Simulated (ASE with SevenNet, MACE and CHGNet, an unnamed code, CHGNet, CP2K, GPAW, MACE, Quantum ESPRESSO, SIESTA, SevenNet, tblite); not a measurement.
**Machine-learned potentials runs on random rutile alloy of IrO2 and SiO2 (96 atoms)**

How do the settings of machine-learned potentials change the result for random rutile alloy of IrO2 and SiO2 (96 atoms)? A plane-wave run serves as the yardstick.

Calculated with ASE with SevenNet, MACE and CHGNet; the method is named at each step.

## 1. The structure

The cell holds 96 atoms: 16 Si, 64 O and 16 Ir. Cell: a = 8.677 Å, b = 8.677 Å, c = 11.638 Å, α = 90.0°, β = 90.0°, γ = 90.0°. It derives from IrO2 (rutile), repeated 2×2×4. Rutile IrO2, 2 x 2 x 4 conventional cells, 16 of 32 Ir sites given to Si at random (x = 0.500), lattice by Vegard's rule (cell 4.338, 4.338, 2.909, 90, 90, 90); every coordinate displaced by a Gaussian of 0.07 Å. Then every atom was moved at random, 0.03 Å r.m.s. a Cartesian component.

The yardstick, on the same geometry:

| Property | Result |
| --- | --- |
| method | Kohn-Sham DFT, PBE, SSSP efficiency 1.3.0 pseudopotentials, plane waves (Quantum ESPRESSO 7.5); sssp-pbe-1.3.0-efficiency, cutoffs 60/480 Ry, Γ point |
| r.m.s. force component | 3.975 eV/Å |
| longest force | 18.02 eV/Å |
| pressure | 35.13 GPa |
| time | 4.5 min on 4 MPI ranks of Arm Neoverse V2, shared host |
| CPU time | 18 min |

## 2. SevenNet l3i5 potential

Method: machine-learned interatomic potential SevenNet l3i5, trained on PBE(+U) plane-wave data.

run.py reads:

```python
import numpy as np
from ase.io import read
import mlip  # loads the published weights by name

atoms = read("structure.xyz")
atoms.calc = mlip.calc("7net-l3i5")
energy = atoms.get_potential_energy()
forces = atoms.get_forces()
print(f"energy {energy:.6f} eV")
print("forces (eV/A)")
for i, (a, f) in enumerate(zip(atoms, forces)):
    print(f"{i:4d} {a.symbol:2s} {f[0]:10.5f} {f[1]:10.5f} {f[2]:10.5f}")
stress = -atoms.get_stress(voigt=False) * 160.21766
print("stress (GPa, compression positive)")
for row in stress:
    print(" ".join(f"{x:10.4f}" for x in row))
```

structure.xyz reads:

```xyz
96
Lattice="8.67700 0.00000 0.00000 0.00000 8.67700 0.00000 0.00000 0.00000 11.63800" Properties=species:S:1:pos:R:3 pbc="T T T"
Si 0.15115 0.09536 0.04178
Si 2.14912 2.09845 1.45778
O 1.23890 1.21868 11.48298
O 2.93664 3.09344 0.13337
O 0.95326 3.60200 1.54681
O 3.55505 0.86944 1.50212
Ir 8.64082 0.00564 2.97875
Ir 2.24838 2.08769 4.26253
O 1.32611 1.29817 2.98259
O 2.90419 2.94931 2.85178
O 0.76149 3.42507 4.29093
O 3.54542 0.82041 4.43478
Ir 8.54797 8.63865 5.86031
Ir 2.23667 2.06270 7.35964
O 1.18484 1.18606 5.93038
O 2.98697 3.17977 5.95772
O 0.74015 3.57484 7.20043
O 3.47583 0.82379 7.12257
Si 0.09796 0.08373 8.75899
Ir 2.24500 1.99502 10.15951
O 1.29122 1.30832 8.74642
O 2.97326 3.04849 8.76749
O 0.93902 3.34377 10.14100
O 3.51748 0.69572 10.25529
Si 8.66424 4.22188 0.07635
Si 2.30704 6.34072 1.35641
O 1.40411 5.79094 0.02281
O 3.04537 7.30291 0.01676
O 0.76627 7.87082 1.38446
O 3.63610 5.16872 1.45103
Si 0.14751 4.32982 2.89391
Si 2.19511 6.51027 4.50356
O 1.21504 5.61697 2.94046
O 3.12728 7.41788 2.89379
O 0.89434 7.80340 4.32631
O 3.41796 5.06459 4.37461
Ir 8.58954 4.24939 5.83250
Ir 2.21576 6.57743 7.19985
O 1.28706 5.56560 5.87626
O 3.03331 7.42439 5.72834
O 0.99204 7.86830 7.30750
O 3.62994 5.17158 7.34730
Ir 0.06933 4.37373 8.72384
Si 2.14261 6.51625 10.11354
O 1.28749 5.79528 8.68788
O 2.91781 7.31324 8.74014
O 0.85902 7.68210 9.99704
O 3.56217 5.17791 10.34141
Si 4.35733 8.62763 11.62776
Ir 6.54081 2.22825 1.54541
O 5.66027 1.20229 11.62043
O 7.30786 3.05786 11.49951
O 5.11336 3.50811 1.40517
O 7.82587 0.85078 1.43287
Si 4.44098 8.65184 2.86679
Ir 6.49014 2.27337 4.35762
[... 36 atom lines left out ...]
O 5.57610 5.60985 8.84907
O 7.31055 7.35749 8.71849
O 5.33818 7.92384 10.36573
O 7.91299 5.17253 10.27356
```

Launch:

```
> OMP_NUM_THREADS=1 python run.py > output.txt
```

Output:

```text
energy -651.352783 eV
forces (eV/A)
   0 Si   -5.07443   -4.03888   -0.37005
   1 Si    1.69467    0.59077    0.69292
   2 O     0.46235    0.19331    5.93895
   3 O    -2.50236   -3.77706    0.76987
   4 O    -1.27127   -1.87603   -1.93793
   5 O    -1.05128    0.29571   -0.51605
   6 Ir   -0.67257    0.12706   -4.20329
   7 Ir   -5.05289    4.94974   10.31315
   8 O    -0.23470   -0.63811   -6.48416
   9 O     1.50616    0.90477   -5.42740
  10 O     0.22518   -0.47746   -2.07417
  11 O    -4.17522    3.33082  -14.34396
  12 Ir    4.24100   -5.33467    1.98864
  13 Ir   -7.36713    8.11532   -6.02853
  14 O     5.09015    4.37864   -2.44173
  15 O    -3.94228   -5.07496   -1.53535
  16 O     7.07557   -7.21160    5.72373
  17 O     0.56103   -1.35816   10.53215
  18 Si   -1.39744   -2.55737    0.79992
  19 Ir    1.17960    6.81666    4.26467
  20 O    -3.75337   -4.11940   -0.80951
  21 O     4.47939    3.59734   -0.62580
  22 O    -3.04000    3.57816    2.59590
  23 O     4.95464   -4.86457   -1.10597
[...]
88 O    -1.14241   -0.63656    2.70406
  89 O    -2.15866    1.62493    2.84165
  90 Si    1.63043   -1.29182    1.72857
  91 Ir    2.36910   -3.28612    4.91777
  92 O    -0.84672   -0.11637   -4.96618
  93 O     2.36295    1.82706   -5.58177
  94 O    -5.09247    3.00845   -2.73373
  95 O     0.84282   -0.62131    2.40285
stress (GPa, compression positive)
   38.7437     1.3858     1.6575
    1.3858    38.2006    -1.8901
    1.6575    -1.8901    50.4249
```

Banners, paths, timers and routine set-up lines are dropped from the logs unmarked, and long logs keep their key lines alone; longer cuts are marked.

Numbers from this run, and their distance from the reference:

```yaml
r_m_s_force_component: 4.229 eV/Å
r_m_s_difference_of_force_components: 789.2 meV/Å
longest_difference_of_force_vectors: 5497 meV/Å
force_difference_over_r_m_s_force: 19.85 %
slope_of_forces_against_the_reference_s: 1.046
correlation_of_force_components: 0.9834
pressure: 42.46 GPa
pressure_difference: 7.329 GPa
```

Length of the force difference by element (eV/Å):

```
element  atoms  mean  most
     Ir     16   2.0   5.5
      O     64  0.87   3.1
     Si     16  0.55   1.3
```

Local excerpt of 9 atoms (numbers count through the whole input) about O29, which has 2 bonded neighbours where the commonest count for O is 3; x, y, z are measured from there.

```
atom      x      y      z  distance (Å)  bonds     Fx     Fy  Fz (eV/Å)
 O29   0.00   0.00   0.00          0.00      2   1.98  -1.28      -0.97
 Si1  -0.62   0.90  -1.34          1.73      6  -5.07  -4.04      -0.37
 Ir7  -0.80   0.81   1.59          1.96      6  -0.67   0.13      -4.20
Si26   1.54  -1.53  -0.03          2.17      5  -0.26   2.50       1.27
 O54  -1.62   1.66   0.05          2.32      3   1.72  -0.85      -2.84
 O76  -2.05  -0.46  -1.42          2.53      3   1.76   0.91       4.57
 O27   0.64  -2.08  -1.36          2.57      3  -0.99  -2.32      -0.70
  O3   0.47   2.02  -1.54          2.59      3   0.46   0.19       5.94
  O9   0.56   2.10   1.60          2.70      3  -0.23  -0.64      -6.48
```

Atoms are counted from 1 here, from 0 in the log.

Forces lie 20 % from the reference's.

## 3. MACE MP-0b3 medium potential

Method: machine-learned interatomic potential MACE MP-0b3 medium, trained on PBE(+U) plane-wave data.

Edit run.py of step 2 so:

```diff
@@ -5,3 +5,3 @@
 atoms = read("structure.xyz")
-atoms.calc = mlip.calc("7net-l3i5")
+atoms.calc = mlip.calc("mace-mp-0b3-medium")
 energy = atoms.get_potential_energy()
```

structure.xyz is that of step 2.

Output:

```text
energy -652.209496 eV
forces (eV/A)
   0 Si   -5.13792   -3.88359   -0.21911
   1 Si    1.31890    0.19739    0.16997
   2 O     0.99138    0.72529    5.17855
   3 O    -2.40551   -3.71200    0.03648
   4 O    -1.30802   -1.52244   -2.03497
   5 O    -0.87148   -0.00076   -0.63291
   6 Ir   -0.21652   -0.33189   -3.16908
   7 Ir   -3.98246    3.59878   11.79231
   8 O    -0.93643   -0.96946   -7.04124
   9 O     1.99384    1.80186   -5.26509
  10 O     1.38405   -0.88033   -2.15650
  11 O    -4.71600    3.71060  -13.47208
  12 Ir    3.90841   -5.45803    1.11643
  13 Ir   -5.57543    6.12271   -5.79725
  14 O     4.47745    4.12202   -1.87985
  15 O    -3.87186   -4.71127   -1.47620
  16 O     6.36694   -5.99986    4.59381
  17 O     0.32172   -1.24008    8.71384
  18 Si   -1.26719   -2.14926    0.42114
  19 Ir    0.59912    5.65211    3.08735
  20 O    -4.02239   -4.33772   -0.30469
  21 O     4.69656    4.10911    0.07057
  22 O    -2.54786    3.25939    2.71922
  23 O     4.15065   -3.76175   -1.30556
[...]
88 O    -0.89145   -1.18909    2.57568
  89 O    -2.16773    2.52071    2.91345
  90 Si    1.96117   -1.71277    1.55121
  91 Ir    2.20705   -2.67598    4.16874
  92 O    -1.06951   -0.65004   -4.45492
  93 O     2.36729    1.81171   -4.47491
  94 O    -4.33484    2.45568   -2.93127
  95 O     0.65710   -0.51501    1.97067
stress (GPa, compression positive)
   35.7889     2.4782     0.6209
    2.4782    35.7081    -1.2495
    0.6209    -1.2495    37.1881
```

Against the reference:

```yaml
r_m_s_force_component: 3.82 eV/Å
r_m_s_difference_of_force_components: 566.6 meV/Å
longest_difference_of_force_vectors: 3406 meV/Å
force_difference_over_r_m_s_force: 14.25 %
slope_of_forces_against_the_reference_s: 0.9515
correlation_of_force_components: 0.9902
pressure: 36.23 GPa
pressure_difference: 1.101 GPa
```

Against the first run (20 %), the force difference from the reference is 14 %.

## 4. CHGNet 0.3.0 potential

Method: machine-learned interatomic potential CHGNet 0.3.0, trained on PBE(+U) plane-wave data.

Edit run.py of step 3 so:

```diff
@@ -5,3 +5,3 @@
 atoms = read("structure.xyz")
-atoms.calc = mlip.calc("mace-mp-0b3-medium")
+atoms.calc = mlip.calc("chgnet-0.3.0")
 energy = atoms.get_potential_energy()
```

structure.xyz is that of step 3.

Output:

```text
CHGNet v0.3.0 initialized with 412,525 parameters
CHGNet will run on cpu
energy -694.660706 eV
forces (eV/A)
   0 Si   -4.94005   -3.74534   -0.91388
   1 Si    1.31519    0.42463   -0.69392
   2 O     0.18763    0.26564    5.93705
   3 O    -2.86098   -3.77304    0.91953
   4 O    -0.53503   -1.83072   -1.65622
   5 O    -1.18802    0.57406   -0.39163
   6 Ir   -0.75998   -0.96984   -3.84618
   7 Ir   -3.69123    3.96772   13.68571
   8 O    -1.47082   -0.89916   -7.93137
   9 O     2.20745    2.57719   -6.59719
  10 O     0.88156   -0.96049   -2.11835
  11 O    -4.65464    3.40490  -13.99521
  12 Ir    3.89225   -6.37668    1.07318
  13 Ir   -5.47973    6.27116   -5.53189
  14 O     3.67183    3.55752   -1.54472
  15 O    -3.89806   -3.70768   -1.49672
  16 O     6.01648   -5.76511    3.81011
  17 O     0.69393   -1.71537    9.09876
  18 Si   -1.23906   -2.41829    1.24413
  19 Ir    1.90542    6.48683    3.17924
  20 O    -4.77378   -4.31049   -0.73827
  21 O     4.07189    4.11404    0.22554
  22 O    -2.73550    3.07585    2.84260
  23 O     4.70669   -4.66480   -1.04868
[...]
88 O    -0.74691   -1.01801    2.83300
  89 O    -2.37794    2.21409    3.16291
  90 Si    1.91831   -1.29623    1.78413
  91 Ir    2.05830   -3.16177    3.71157
  92 O    -1.47061   -1.10051   -4.73563
  93 O     2.44003    2.21091   -5.00236
  94 O    -4.86948    3.48267   -2.54463
  95 O     1.17329   -0.94984    2.29959
stress (GPa, compression positive)
   38.9312     2.6402     0.8408
    2.6402    38.8836    -1.4538
    0.8408    -1.4538    55.0844
```

Numbers from this run, and their distance from the reference:

```
r.m.s. force component                  : 4.203 eV/Å
r.m.s. difference of force components   : 634.7 meV/Å
longest difference of force vectors     : 3269 meV/Å
force difference over r.m.s. force      : 15.97 %
slope of forces against the reference's : 1.046
correlation of force components         : 0.9895
pressure                                : 44.3 GPa
pressure difference                     : 9.172 GPa
```

Against the first run (20 %), the force difference from the reference is 16 %.

## 5. Side by side

Differences are against the plane-wave reference, forces as r.m.s. over components; share is that over the reference's r.m.s. force, slope the least-squares factor from reference forces to these. Total energies of different programs have different zeros and aren't compared.

```
                         run  Δ force, r.m.s. (meV/Å)  share (%)  slope  Δ pressure (GPa)  cores  CPU time  memory (GiB)
                   reference                        -          -      -                 -      4    18 min           3.4
     SevenNet l3i5 potential                      789       19.9  1.046              7.33      1         -             -
MACE MP-0b3 medium potential                      567       14.3  0.952              1.10      1         -             -
      CHGNet 0.3.0 potential                      635       16.0  1.046              9.17      1         -             -
```

CPU time is summed over cores on a shared host, where runs went side by side, so it is rough. Memory under MPI is the largest rank's times the ranks.

## 6. Outcome

- nearest in forces: MACE MP-0b3 medium potential, 14 %

In words: Machine-learned potentials differ by 14 % (MACE MP-0b3 medium potential) to 20 % (SevenNet l3i5 potential); they were trained on other programs' data. The reference's pressure holds the uncorrected Pulay stress of its 60 Ry basis, so small pressure differences, and their order, may be the reference's own error. Machine-learned potentials mimic data converged in k, so the reference's own k-point error enters their differences. The reference's stress is far from hydrostatic: its diagonal is 30.5, 30.9, 44.0 GPa, compression counted positive. The host structure and its lattice constant were typed by rule, without a check against the phase diagram. The reference's pressure of 35 GPa belongs to a cell and atoms that aren't relaxed at this level. The runs have no spin polarisation, so any moments at edges, vacancies or dangling bonds can't form. The electronic-structure runs sample only Γ, in a cell whose shortest periodic width is 9 Å, which is coarse for a cell with partly filled levels. Spin–orbit coupling is left out, which matters for the levels of the heavy elements.

[Also dropped from logs without a mark: logging warnings of Python, and SIESTA's first energy breakdown and zero terms.]

[Logs are printed without paths, hosts, clocks, repeated set-up lines and the standing remarks that a program may print on its own settings, such as how far it seeks lower states.]

[Hosts, paths, dates, database ids (printed as entryN), source tags and the programs' standing remarks are cut or masked in the printed files.]
